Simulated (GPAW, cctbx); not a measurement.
# By hand: from a DFT structure factor to an extinction distance in B2W

B2W, P6/mmm (no. 191), a = 3.0389 Å, b = 3.0389 Å, c = 3.3158 Å, α = 90.00°, β = 90.00°, γ = 120.00°.

| atom | mult. | x | y | z |
| --- | --- | --- | --- | --- |
| W1 | 1 | 0 | 0 | 0 |
| B1 | 2 | 1/3 | 2/3 | 1/2 |

The structure was built from the AlB2 structure type, with a starting volume within about 10 % of a database entry's, and then relaxed; it need not be the stable form.

A DFT run (GPAW, PBE, 550 eV, 9×9×7 k-points (along the axes of the calculation cell), Fermi–Dirac width 0.1 eV) gives the static X-ray structure factor of 001 as 59.054 e for the conventional cell; superposed free atoms give 59.451 e. **Problem.** Find the Fourier component V of the crystal potential and the two-beam extinction distance at 80 kV in both cases.

## 1. Geometry

The cell volume is Ω = 26.52 Å³ and d(001) = 3.3158 Å, so g = 1/d = 0.3016 Å⁻¹.

## 2. The nuclei

Electrons feel nuclei as well as electrons, so the nuclear charges are summed with the same phases.

Phase sums Σ exp(2πi h·x), turned so that the total is real and positive: W +1.000, B -2.000. Then F_Z = 74 × (+1.000) + 5 × (-2.000) = 64.00 e. The electron term has the same sign for this reflection.

## 3. Mott–Bethe

Poisson's equation, term by term, gives V = (e/4πε₀)(F_Z − F)/(πΩg²), with e/4πε₀ = 14.3996 V Å.

The prefactor is 14.3996 × 3.3158²/(π × 26.52) = 1.90034 V per electron. Free atoms: (64.00 − 59.451) × 1.90034 = 8.645 V. Crystal: (64.00 − 59.054) × 1.90034 = 9.399 V. F changes by -0.67 % and V by +8.7 %: the same 0.40 e is measured against F_Z − F = 4.5 e in place of F = 59.5 e.

## 4. Extinction distance

In the two-beam case ξ = 1/(λU) with U = 2γm₀eV/h², that is ξ = 150.41 V Å²/(γλV).

At 80 kV, λ = 0.04176 Å and γ = 1.1566. Free atoms: ξ = 360 Å. Crystal: ξ = 331 Å. The thickness fringes go as sin²(πt/ξ), so the two patterns slip by a quarter of a period when t|1/ξ₁ − 1/ξ₀| = 1/4, at t ≈ 103 nm. Thermal motion, absorption and many-beam coupling, left out here, change a real pattern.

## 5. Answer

V(001) is 9.40 V against 8.64 V, and ξ is 331 against 360 Å. Limits: static atoms, two beams.

Wall times of the underlying runs (B2W), all on 1 thread of Intel Xeon at 2.80GHz (Skylake/Cascade Lake), shared host:

| program | run | level | atoms | k-mesh | cutoff | wall time |
| --- | --- | --- | --- | --- | --- | --- |
| GPAW | relaxation | PBE | 3 | 7×7×6 | 670 eV | 43 s |
| GPAW | SCF and density | PBE | 3 | 9×9×7 | 550 eV | 27 s |
| cctbx | structure factors | – | – | – | – | 0.43 s |

Each time is that of one step. Some steps read the files of earlier runs, which need not all be listed here.
